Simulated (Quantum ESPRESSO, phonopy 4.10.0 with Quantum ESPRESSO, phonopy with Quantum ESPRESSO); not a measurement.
## MoS2, 3 layers: zone-centre modes from displaced atoms

Is this structure of MoS2, 3 layers stable at the zone centre?

Method: DFT LDA, plane waves, GBRV ultrasoft pseudopotentials (first level), in Quantum ESPRESSO 7.5.

### Step 1. The starting structure

The cell holds 9 atoms: 3 Mo and 6 S. Cell: a = 3.160 Å, b = 3.160 Å, c = 30.440 Å, α = 90.0°, β = 90.0°, γ = 120.0°. Vacuum lies along c.

Coordinates:

```xyz
9
Lattice="1.5800 -2.7366 0.0000 1.5800 2.7366 0.0000 0.0000 0.0000 30.4400" Properties=species:S:1:pos:R:3
Mo    1.5800    0.9122    9.0700
Mo    1.5800   -0.9122   15.2200
Mo    1.5800    0.9122   21.3700
S     1.5800   -0.9122   10.6400
S     1.5800   -0.9122    7.5000
S     1.5800    0.9122   16.7900
S     1.5800    0.9122   13.6500
S     1.5800   -0.9122   22.9400
S     1.5800   -0.9122   19.8000
```

### Step 2. Relaxing the cell, Quantum ESPRESSO LDA

A level has its own equilibrium cell, which is sought here; levels that aren't relaxed below take the first one's cell. Plane waves with GBRV ultrasoft potentials: the basis doesn't move with the atoms and converges with the cutoff.

File relax.py:

```python
import os
import numpy as np
from ase.io import read, write
from ase.calculators.espresso import Espresso, EspressoProfile
from ase.constraints import FixSymmetry
from ase.optimize import BFGS
from ase.filters import FrechetCellFilter

def calculator(label):
    return Espresso(profile=EspressoProfile(command='mpirun -n 16 pw.x -nk 16', pseudo_dir=os.path.abspath('pseudo')), directory=label,
                    pseudopotentials={'Mo': 'Mo.upf', 'S': 'S.upf'}, kpts=(9, 9, 1),
                    input_data=dict(ecutwfc=54.0, ecutrho=324.0, occupations='smearing', smearing='gaussian', degauss=0.002, conv_thr=1e-10,
                                    mixing_beta=0.7, electron_maxstep=200, tprnfor=True, tstress=True))

atoms = read('POSCAR')
atoms.set_constraint(FixSymmetry(atoms, symprec=1e-3))
atoms.calc = calculator('relax')
opt = BFGS(FrechetCellFilter(atoms, mask=[1, 1, 0, 0, 0, 1]), trajectory='relax.traj')
if not opt.run(fmax=0.002, steps=80):
    raise RuntimeError('relaxation not converged')
print('cell', atoms.cell.cellpar().round(4), 'volume per atom', round(atoms.get_volume() / len(atoms), 4))
```

File POSCAR:

```
Mo S 
 1.0000000000000000
     1.5800000000000001   -2.7366402759588260    0.0000000000000000
     1.5800000000000001    2.7366402759588260    0.0000000000000000
     0.0000000000000000    0.0000000000000000   30.4400000000000013
 Mo  S  
   3   6
Direct
  0.3333333333333332  0.6666666666666665  0.2979632063074902
  0.6666666666666665  0.3333333333333333  0.5000000000000000
  0.3333333333333332  0.6666666666666665  0.7020367936925099
  0.6666666666666665  0.3333333333333333  0.3495400788436268
  0.6666666666666665  0.3333333333333333  0.2463863337713535
  0.3333333333333332  0.6666666666666665  0.5515768725361366
  0.3333333333333332  0.6666666666666665  0.4484231274638634
  0.6666666666666665  0.3333333333333333  0.7536136662286466
  0.6666666666666665  0.3333333333333333  0.6504599211563732
```

The run is started by

```bash
$ python relax.py
```

Output:

```text
[banners, grids, parts of the stress and lines that vanish by symmetry left out]
[clock times left out]
Step          Energy          fmax
BFGS:    0    -7669.252824        0.593414
BFGS:    1    -7669.283268        0.509042
BFGS:    2    -7669.322520        0.235226
BFGS:    3    -7669.325045        0.226351
[...]
BFGS:   15    -7669.351247        0.006317
BFGS:   16    -7669.351243        0.001194
cell [  3.1205   3.1205  30.44    90.      90.     120.    ] volume per atom 28.5225
```

Wall time 8.1 min (16 MPI ranks of Arm Neoverse V2, shared host); 2.1 h of CPU time.

Step by step:

| step | energy less that of the first step (eV) | largest force (eV/Å) | volume (Å³) |
| --- | --- | --- | --- |
| 1 | 0.0000 | 0.5897 | 263.24 |
| 2 | -0.0304 | 0.4102 | 262.74 |
| 3 | -0.0697 | 0.1167 | 261.04 |
| 4 | -0.0722 | 0.1127 | 260.81 |
| 5 | -0.0925 | 0.1316 | 256.88 |
| 6 | -0.0932 | 0.0494 | 256.54 |
| 7 | -0.0933 | 0.0152 | 256.45 |
| 8 | -0.0933 | 0.0201 | 256.45 |
| 9 | -0.0936 | 0.0746 | 256.49 |
| 10 | -0.0941 | 0.1237 | 256.53 |
| 11 | -0.0954 | 0.1841 | 256.63 |
| 12 | -0.0969 | 0.1840 | 256.72 |
| 13 | -0.0980 | 0.0996 | 256.76 |
| 14 | -0.0983 | 0.0230 | 256.73 |
| 15 | -0.0984 | 0.0114 | 256.71 |
| 16 | -0.0984 | 0.0063 | 256.70 |
| 17 | -0.0984 | 0.0012 | 256.70 |

| cell as run | before | after | change |
| --- | --- | --- | --- |
| a (Å) | 3.160 | 3.121 | -1.2 % |
| b (Å) | 3.160 | 3.121 | -1.2 % |

The atoms that moved most (Å, along periodic axes as changes of fractional coordinates times the final cell, across vacuum about the mean position):

| atom | dx | dy | dz | length |
| --- | --- | --- | --- | --- |
| S5 | 0.000 | 0.000 | 0.135 | 0.135 |
| S8 | 0.000 | 0.000 | -0.135 | 0.135 |
| Mo1 | 0.000 | 0.000 | 0.118 | 0.118 |
| Mo3 | 0.000 | 0.000 | -0.118 | 0.118 |
| S4 | 0.000 | 0.000 | 0.103 | 0.103 |
| S9 | 0.000 | 0.000 | -0.103 | 0.103 |
| S7 | 0.000 | 0.000 | 0.015 | 0.015 |
| S6 | 0.000 | 0.000 | -0.015 | 0.015 |

Final coordinates:

```
CELL_PARAMETERS angstrom
1.56026 -2.70245 0.00000
1.56026 2.70245 0.00000
0.00000 0.00000 30.44000
ATOMIC_POSITIONS crystal
Mo 0.33333 0.66667 0.30183
Mo 0.66667 0.33333 0.50000
Mo 0.33333 0.66667 0.69817
S 0.66667 0.33333 0.35293
S 0.66667 0.33333 0.25083
S 0.33333 0.66667 0.55108
S 0.33333 0.66667 0.44892
S 0.66667 0.33333 0.74917
S 0.66667 0.33333 0.64707
```

Worked out from the results:

```yaml
area_per_atom: 0.937 Å²
```

The cutoff is raised for this step, since the stress converges more slowly than the forces and a low one would shrink the cell.

### Step 3. Forces on displaced atoms, Quantum ESPRESSO LDA (own cell)

At the zone centre all cells move alike, so single atoms of the unit cell are moved, by 0.02 Å along the few directions that symmetry leaves unlike. In this tall cell the chosen directions point almost along c, so the in-plane shifts are only some thousandths of an Å and the in-plane and shear modes carry more noise.

File forces.py:

```python
import os
import numpy as np
from ase.io import read, write
from ase.calculators.espresso import Espresso, EspressoProfile
from glob import glob

def calculator(label):
    return Espresso(profile=EspressoProfile(command='mpirun -n 16 pw.x -nk 16', pseudo_dir=os.path.abspath('pseudo')), directory=label,
                    pseudopotentials={'Mo': 'Mo.upf', 'S': 'S.upf'}, kpts=(9, 9, 1),
                    input_data=dict(ecutwfc=40.0, ecutrho=240.0, occupations='smearing', smearing='gaussian', degauss=0.002, conv_thr=1e-10,
                                    mixing_beta=0.7, electron_maxstep=200, tprnfor=True, tstress=False))

forces = []
for name in sorted(glob('POSCAR-*')):
    atoms = read(name, format='vasp')
    atoms.calc = calculator(name.replace('POSCAR', 'disp'))
    forces.append(atoms.get_forces())
    print(name, 'energy', round(atoms.get_potential_energy(), 6), 'eV  largest force', round(float(abs(forces[-1]).max()), 5), 'eV/A', flush=True)
np.save('forces.npy', np.array(forces))
```

File POSCAR:

```
Mo S 
 1.0000000000000000
     1.5602605906908329   -2.7024506161239508    0.0000000000000000
     1.5602605906908329    2.7024506161239508    0.0000000000000000
     0.0000000000000000    0.0000000000000000   30.4400000000000013
 Mo  S  
   3   6
Direct
  0.3333333333333331  0.6666666666666665  0.3018344000000001
  0.6666666666666666  0.3333333333333333  0.5000000000000000
  0.3333333333333331  0.6666666666666665  0.6981656000000002
  0.6666666666666666  0.3333333333333333  0.3529310000000000
  0.6666666666666666  0.3333333333333333  0.2508341000000000
  0.3333333333333331  0.6666666666666665  0.5510832000000000
  0.3333333333333331  0.6666666666666665  0.4489168000000001
  0.6666666666666666  0.3333333333333333  0.7491659000000002
  0.6666666666666666  0.3333333333333333  0.6470690000000001
```

File displace.py:

```python
import phonopy
from phonopy.interface.calculator import read_crystal_structure, write_supercells_with_displacements

cell, info = read_crystal_structure('POSCAR', interface_mode='vasp')
ph = phonopy.Phonopy(cell, supercell_matrix=[1, 1, 1], primitive_matrix='P')
ph.generate_displacements(distance=0.02)
write_supercells_with_displacements('vasp', ph.supercell, ph.supercells_with_displacements)
ph.save('phonopy_disp.yaml')
print(len(ph.supercells_with_displacements), 'displaced supercells of', len(ph.supercell), 'atoms')
```

The run is started by

```bash
$ python displace.py
$ python forces.py
```

Output:

```text
[banners, grids, parts of the stress and lines that vanish by symmetry left out]
POSCAR-001 energy -7669.300237 eV  largest force 0.63977 eV/A
POSCAR-002 energy -7669.300332 eV  largest force 0.63669 eV/A
[...]
POSCAR-008 energy -7669.30311 eV  largest force 0.35059 eV/A
POSCAR-009 energy -7669.302993 eV  largest force 0.36698 eV/A
```

Elapsed: 7.6 min, on 16 MPI ranks; 2 h of CPU time.

The largest force components lie between 0.35 and 0.64 eV/Å. The forces are taken at 40 Ry, well under the cutoff of the relaxation, so they carry a larger basis error.

### Step 4. Force constants by phonopy, Quantum ESPRESSO LDA (own cell)

Forces over shifts give the constants, symmetry fills in the rest, and the drift of the forces is removed so that the acoustic modes vanish at Γ.

File phonons.py:

```python
import numpy as np
import phonopy

ph = phonopy.load('phonopy_disp.yaml', produce_fc=False, is_nac=False)
f = np.load('forces.npy')
ph.forces = f - f.mean(axis=1, keepdims=True)
ph.produce_force_constants()
ph.symmetrize_force_constants()
ph.run_qpoints([[0, 0, 0]])
print('THz', np.round(ph.qpoints.frequencies[0], 3))
ph.set_irreps([0, 0, 0], degeneracy_tolerance=0.05)
ph.show_irreps()
```

The run is started by

```bash
$ python phonons.py
```

Output:

```text
THz [-0.     0.     0.     0.47   0.47   0.831  0.894  0.894  1.464  8.655
  8.655  8.689  8.689  8.714  8.714 11.671 11.671 11.72  11.72  11.722
 11.722 12.295 12.341 12.387 14.218 14.282 14.283]

-------------------------------
  Irreducible representations
-------------------------------
q-point: [0. 0. 0.]
Point group: -6m2
Point group at q-point: -6m2

Original rotation matrices:

     1         2         3         4         5         6
 --------  --------  --------  --------  --------  --------
  1  0  0  -1  1  0   0 -1  0   1  0  0  -1  1  0   0 -1  0
  0  1  0  -1  0  0   1 -1  0   0  1  0  -1  0  0   1 -1  0
  0  0  1   0  0 -1   0  0  1   0  0 -1   0  0  1   0  0 -1

     7         8         9        10        11        12
 --------  --------  --------  --------  --------  --------
  0 -1  0   1  0  0  -1  1  0   0 -1  0   1  0  0  -1  1  0
 -1  0  0   1 -1  0   0  1  0  -1  0  0   1 -1  0   0  1  0
  0  0 -1   0  0  1   0  0 -1   0  0  1   0  0 -1   0  0  1

Transformation matrix:

 1.000  0.000  0.000
 0.000  1.000  0.000
 0.000  0.000  1.000

Rotation matrices after transformation matrix:

     E        S3        C3        sgh       C3        S3
 --------  --------  --------  --------  --------  --------
  1  0  0  -1  1  0   0 -1  0   1  0  0  -1  1  0   0 -1  0
  0  1  0  -1  0  0   1 -1  0   0  1  0  -1  0  0   1 -1  0
  0  0  1   0  0 -1   0  0  1   0  0 -1   0  0  1   0  0 -1

    C'2       sgv       C'2       sgv       C'2       sgv
 --------  --------  --------  --------  --------  --------
  0 -1  0   1  0  0  -1  1  0   0 -1  0   1  0  0  -1  1  0
 -1  0  0   1 -1  0   0  1  0  -1  0  0   1 -1  0   0  1  0
  0  0 -1   0  0  1   0  0 -1   0  0  1   0  0 -1   0  0  1

Character table:

  1 (  -0.000): Not found. Try adjusting tolerance value in IRREPS.
    ( 3,   0.0) ( 2, 180.0) ( 0,   0.0) ( 1,   0.0) ( 0,   0.0) ( 2, 180.0)
    ( 1, 180.0) ( 1,   0.0) ( 1, 180.0) ( 1,   0.0) ( 1, 180.0) ( 1,   0.0)

  4 (   0.470): E''
    ( 2,   0.0) ( 1,   0.0) ( 1, 180.0) ( 2, 180.0) ( 1, 180.0) ( 1,   0.0)
    ( 0,   0.0) ( 0,   0.0) ( 0,   0.0) ( 0,   0.0) ( 0,   0.0) ( 0,   0.0)

  6 (   0.831): A1'
    ( 1,   0.0) ( 1,   0.0) ( 1,   0.0) ( 1,   0.0) ( 1,   0.0) ( 1,   0.0)
    ( 1,   0.0) ( 1,   0.0) ( 1,   0.0) ( 1,   0.0) ( 1,   0.0) ( 1,   0.0)

  7 (   0.894): E'
    ( 2,   0.0) ( 1, 180.0) ( 1, 180.0) ( 2,   0.0) ( 1, 180.0) ( 1, 180.0)
    ( 0,   0.0) ( 0,   0.0) ( 0,   0.0) ( 0,   0.0) ( 0,   0.0) ( 0,   0.0)

  9 (   1.464): A2''
    ( 1,   0.0) ( 1, 180.0) ( 1,   0.0) ( 1, 180.0) ( 1,   0.0) ( 1, 180.0)
    ( 1, 180.0) ( 1,   0.0) ( 1, 180.0) ( 1,   0.0) ( 1, 180.0) ( 1,   0.0)

 10 (   8.655): Not found. Try adjusting tolerance value in IRREPS.
    ( 6,   0.0) ( 1,   0.0) ( 3, 180.0) ( 2, 180.0) ( 3, 180.0) ( 1,   0.0)
    ( 0,   0.0) ( 0,   0.0) ( 0,   0.0) ( 0,   0.0) ( 0,   0.0) ( 0,   0.0)

 16 (  11.671): Not found. Try adjusting tolerance value in IRREPS.
    ( 6,   0.0) ( 1, 180.0) ( 3, 180.0) ( 2,   0.0) ( 3, 180.0) ( 1, 180.0)
    ( 0,   0.0) ( 0,   0.0) ( 0,   0.0) ( 0,   0.0) ( 0,   0.0) ( 0,   0.0)

 22 (  12.295): Not found. Try adjusting tolerance value in IRREPS.
    ( 3,   0.0) ( 1,   0.0) ( 3,   0.0) ( 1,   0.0) ( 3,   0.0) ( 1,   0.0)
    ( 1,   0.0) ( 3,   0.0) ( 1,   0.0) ( 3,   0.0) ( 1,   0.0) ( 3,   0.0)

 25 (  14.218): A2''
    ( 1,   0.0) ( 1, 180.0) ( 1,   0.0) ( 1, 180.0) ( 1,   0.0) ( 1, 180.0)
    ( 1, 180.0) ( 1,   0.0) ( 1, 180.0) ( 1,   0.0) ( 1, 180.0) ( 1,   0.0)

 26 (  14.282): Not found. Try adjusting tolerance value in IRREPS.
    ( 2,   0.0) ( 0,   0.0) ( 2,   0.0) ( 0,   0.0) ( 2,   0.0) ( 0,   0.0)
    ( 0,   0.0) ( 2,   0.0) ( 0,   0.0) ( 2,   0.0) ( 0,   0.0) ( 2,   0.0)
```

Worked out from the results:

- highest optical zone-centre mode (no LO-TO term): 476.4 cm⁻¹
- lowest optical zone-centre mode: 15.68 cm⁻¹

No LO-TO term; unit eigenvectors of the mass-weighted matrix. Modes at Γ, with each element's share of the kinetic energy:

| mode | frequency (cm⁻¹) | Mo % | S % |
| --- | --- | --- | --- |
| 1 | 0.0 | 60 | 40 |
| 2 | 0.0 | 60 | 40 |
| 3 | 0.0 | 60 | 40 |
| 4 | 15.7 | 60 | 40 |
| 5 | 15.7 | 60 | 40 |
| 6 | 27.7 | 60 | 40 |
| 7 | 29.8 | 60 | 40 |
| 8 | 29.8 | 60 | 40 |
| 9 | 48.8 | 60 | 40 |
| 10 | 288.7 | 0 | 100 |
| 11 | 288.7 | 0 | 100 |
| 12 | 289.8 | 0 | 100 |
| 13 | 289.8 | 0 | 100 |
| 14 | 290.7 | 0 | 100 |
| 15 | 290.7 | 0 | 100 |
| 16 | 389.3 | 40 | 60 |
| 17 | 389.3 | 40 | 60 |
| 18 | 390.9 | 40 | 60 |
| 19 | 390.9 | 40 | 60 |
| 20 | 391.0 | 40 | 60 |
| 21 | 391.0 | 40 | 60 |
| 22 | 410.1 | 0 | 100 |
| 23 | 411.6 | 0 | 100 |
| 24 | 413.2 | 0 | 100 |
| 25 | 474.3 | 40 | 60 |
| 26 | 476.4 | 40 | 60 |
| 27 | 476.4 | 40 | 60 |

Displacements in mode 5 (15.7 cm⁻¹), the largest set to 1:
```
Mo1 -0.12  0.99  0.00
Mo2  0.00  0.00  0.00
Mo3  0.12 -0.99  0.00
S4  -0.12  0.99  0.00
S5  -0.13  1.00  0.00
S6   0.00 -0.01  0.00
S7   0.00  0.01  0.00
S8   0.13 -1.00  0.00
S9   0.12 -0.99  0.00
```

Displacements in mode 10 (288.7 cm⁻¹), the largest set to 1:
```
Mo1  0.00 -0.01  0.00
Mo2  0.00  0.00  0.00
Mo3  0.00  0.01  0.00
S4   0.00  0.61  0.00
S5   0.00 -0.60  0.00
S6   0.00 -1.00  0.00
S7   0.00  1.00  0.00
S8   0.00  0.60  0.00
S9   0.00 -0.61  0.00
```

The lowest optical mode at Γ lies at 16 cm⁻¹. The 6 lowest optical modes, in which whole layers slide or breathe, lie at 16, 28, 30 and 49 cm⁻¹.

### Step 5. The level's own cell, Quantum ESPRESSO PBEsol

A level has its own equilibrium cell, which is sought here; levels that aren't relaxed below take the first one's cell. Plane waves with GBRV ultrasoft potentials: the basis doesn't move with the atoms and converges with the cutoff.

The potential files change with the level, under the same file names as before.

This step: DFT PBEsol, plane waves, GBRV ultrasoft pseudopotentials (Quantum ESPRESSO 7.5).

relax.py is that of step 2.

POSCAR is that of step 3.

The run is started by

```bash
$ python relax.py
```

Output:

```text
[banners, grids, parts of the stress and lines that vanish by symmetry left out]
[clock times left out]
Step          Energy          fmax
BFGS:    0    -7656.271854        0.276468
BFGS:    1    -7656.276266        0.240435
BFGS:    2    -7656.283067        0.124278
BFGS:    3    -7656.284074        0.104784
[...]
BFGS:   18    -7656.306784        0.002249
BFGS:   19    -7656.306783        0.000338
cell [  3.1394   3.1394  30.44    90.      90.     120.    ] volume per atom 28.869
```

It took 11 min on 16 MPI ranks; 2.9 h of CPU time.

Relaxation path:

| step | energy less that of the first step (eV) | largest force (eV/Å) | volume (Å³) |
| --- | --- | --- | --- |
| 1 | 0.0000 | 0.2307 | 256.70 |
| 2 | -0.0044 | 0.1572 | 256.93 |
| 3 | -0.0112 | 0.0839 | 257.77 |
| 4 | -0.0122 | 0.1028 | 258.00 |
| 5 | -0.0174 | 0.1452 | 259.57 |
| 6 | -0.0194 | 0.1018 | 260.28 |
| 7 | -0.0200 | 0.0401 | 260.50 |
| 8 | -0.0200 | 0.0319 | 260.44 |
| 9 | -0.0202 | 0.0421 | 260.36 |
| 10 | -0.0206 | 0.0693 | 260.22 |
| 11 | -0.0214 | 0.1082 | 260.01 |
| 12 | -0.0232 | 0.1581 | 259.74 |
| 13 | -0.0267 | 0.2061 | 259.48 |
| 14 | -0.0306 | 0.1685 | 259.48 |
| 15 | -0.0341 | 0.1073 | 259.74 |
| 16 | -0.0346 | 0.0758 | 259.86 |
| 17 | -0.0349 | 0.0207 | 259.91 |
| 18 | -0.0349 | 0.0096 | 259.87 |
| 19 | -0.0349 | 0.0022 | 259.83 |
| 20 | -0.0349 | 0.0003 | 259.82 |

| cell as run | before | after | change |
| --- | --- | --- | --- |
| a (Å) | 3.121 | 3.139 | +0.6 % |
| b (Å) | 3.121 | 3.139 | +0.6 % |

The atoms that moved most (Å, along periodic axes as changes of fractional coordinates times the final cell, across vacuum about the mean position):

| atom | dx | dy | dz | length |
| --- | --- | --- | --- | --- |
| S5 | 0.000 | 0.000 | -0.251 | 0.251 |
| S8 | 0.000 | 0.000 | 0.251 | 0.251 |
| Mo1 | 0.000 | 0.000 | -0.245 | 0.245 |
| Mo3 | 0.000 | 0.000 | 0.245 | 0.245 |
| S9 | 0.000 | 0.000 | 0.242 | 0.242 |
| S4 | 0.000 | 0.000 | -0.242 | 0.242 |

Final coordinates:

```cif
data_structure
_symmetry_space_group_name_H-M 'P 1'
_symmetry_Int_Tables_number 1
_cell_length_a 3.1394
_cell_length_b 3.1394
_cell_length_c 30.4400
_cell_angle_alpha 90.000
_cell_angle_beta 90.000
_cell_angle_gamma 120.000
_cell_volume 259.82
loop_
_atom_site_label
_atom_site_type_symbol
_atom_site_fract_x
_atom_site_fract_y
_atom_site_fract_z
_atom_site_occupancy
Mo1 Mo 0.33333 0.66667 0.29377 1
Mo2 Mo 0.66667 0.33333 0.50000 1
Mo3 Mo 0.33333 0.66667 0.70623 1
S4 S 0.66667 0.33333 0.34499 1
S5 S 0.66667 0.33333 0.24260 1
S6 S 0.33333 0.66667 0.55121 1
S7 S 0.33333 0.66667 0.44879 1
S8 S 0.66667 0.33333 0.75740 1
S9 S 0.66667 0.33333 0.65501 1
```

Worked out from the results:

| Item | Value |
| --- | --- |
| area per atom | 0.948 Å² |

The cutoff is raised for this step, since the stress converges more slowly than the forces and a low one would shrink the cell.

### Step 6. Forces on displaced atoms, Quantum ESPRESSO PBEsol (own cell)

In this tall cell the chosen directions point almost along c, so the in-plane shifts are only some thousandths of an Å and the in-plane and shear modes carry more noise.

forces.py is that of step 3.

File POSCAR:

```
Mo S 
 1.0000000000000000
     1.5697096056786382   -2.7188167901643094    0.0000000000000000
     1.5697096056786382    2.7188167901643094    0.0000000000000000
     0.0000000000000000    0.0000000000000000   30.4400000000000013
 Mo  S  
   3   6
Direct
  0.3333333333333333  0.6666666666666666  0.2937732000000001
  0.6666666666666666  0.3333333333333333  0.5000000000000000
  0.3333333333333333  0.6666666666666666  0.7062268000000000
  0.6666666666666666  0.3333333333333333  0.3449895000000000
  0.6666666666666666  0.3333333333333333  0.2426030000000000
  0.3333333333333333  0.6666666666666666  0.5512077000000001
  0.3333333333333333  0.6666666666666666  0.4487923000000000
  0.6666666666666666  0.3333333333333333  0.7573970000000001
  0.6666666666666666  0.3333333333333333  0.6550105000000001
```

displace.py is that of step 3.

The run is started by

```bash
$ python displace.py
$ python forces.py
```

Output:

```text
[banners, grids, parts of the stress and lines that vanish by symmetry left out]
POSCAR-001 energy -7656.257886 eV  largest force 0.63289 eV/A
POSCAR-002 energy -7656.258059 eV  largest force 0.62537 eV/A
[...]
POSCAR-008 energy -7656.260837 eV  largest force 0.34181 eV/A
POSCAR-009 energy -7656.26074 eV  largest force 0.35704 eV/A
```

It took 7.8 min on 16 MPI ranks; 2.1 h of CPU time.

The largest force components lie between 0.34 and 0.63 eV/Å. The forces are taken at 40 Ry, well under the cutoff of the relaxation, so they carry a larger basis error.

(Continued in part 2 of 2.)

[Host names and launcher messages were left out of these logs when they were recorded.]

[Logs are printed without paths, hosts, clocks, repeated set-up lines and the standing remarks that a program may print on its own settings, such as how far it seeks lower states.]

[Hosts, paths, dates, database ids (printed as entryN), source tags and the programs' standing remarks are cut or masked in the printed files.]
